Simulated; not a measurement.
Entries from a set of simulations; values are calculated unless marked as measured.

```
Pt-Pd stack of (111) layers: electron–phonon coupling and resistivity
1.0
     2.65433    0.00000    0.00000
    -1.32716    2.29872    0.00000
     0.00000    0.00000   28.29178
Pt Pd
1 1
Direct
  0.00000 0.00000 0.19300
  0.33333 0.66667 0.27518
# method: DFT PBEsol, scalar-relativistic, plane waves, PAW; PAW set soft_1
# program: unnamed code
# settings of one run: cutoff 420 eV, 18×18×1 k-mesh, Methfessel-Paxton occupations, smearing width 0.2 eV, 24×24×1 scattering mesh, 6×6×1 q-mesh, PAW set soft 1
# cost: 7 runs, 20 min in all on 4 threads of Arm Neoverse V1, shared host (the runs of this entry)
# notes: Values taken over the cell’s volume include its vacuum. The program’s warnings: eigensolver not converged. No spin–orbit coupling, which matters for Pt. The structure is a hand-built model. In the run quoted no mode is imaginary at the wavevectors of the 6×6×1 mesh; another run of the session found or stopped at an imaginary mode. A coarser run stopped at an imaginary mode, so the soft modes hang on the meshes. Only scattering by harmonic phonons counts; impurities, grain boundaries and thermal expansion are left out. The structure was built by hand as an ordered model, and its stability against other phases was not tested.
# run: PBEsol, q 6×6×1, k 18×18×1, scattering 24×24×1
# coupling constant λ: 1.66
# log mean phonon energy ħω_log: 5.81 meV
# states at the Fermi level: 4.17 states/eV/spin/cell
# sheet resistance at 300 K: 261 Ω per square
# change between its two finest scattering meshes: λ 162 %, resistivity at 300 K 3 %
# time of that run: 17 min
```

[Logs are printed without paths, hosts, clocks, repeated set-up lines and the standing remarks that a program may print on its own settings, such as how far it seeks lower states.]

[Hosts, paths, dates, database ids (printed as entryN), source tags and the programs' standing remarks are cut or masked in the printed files.]
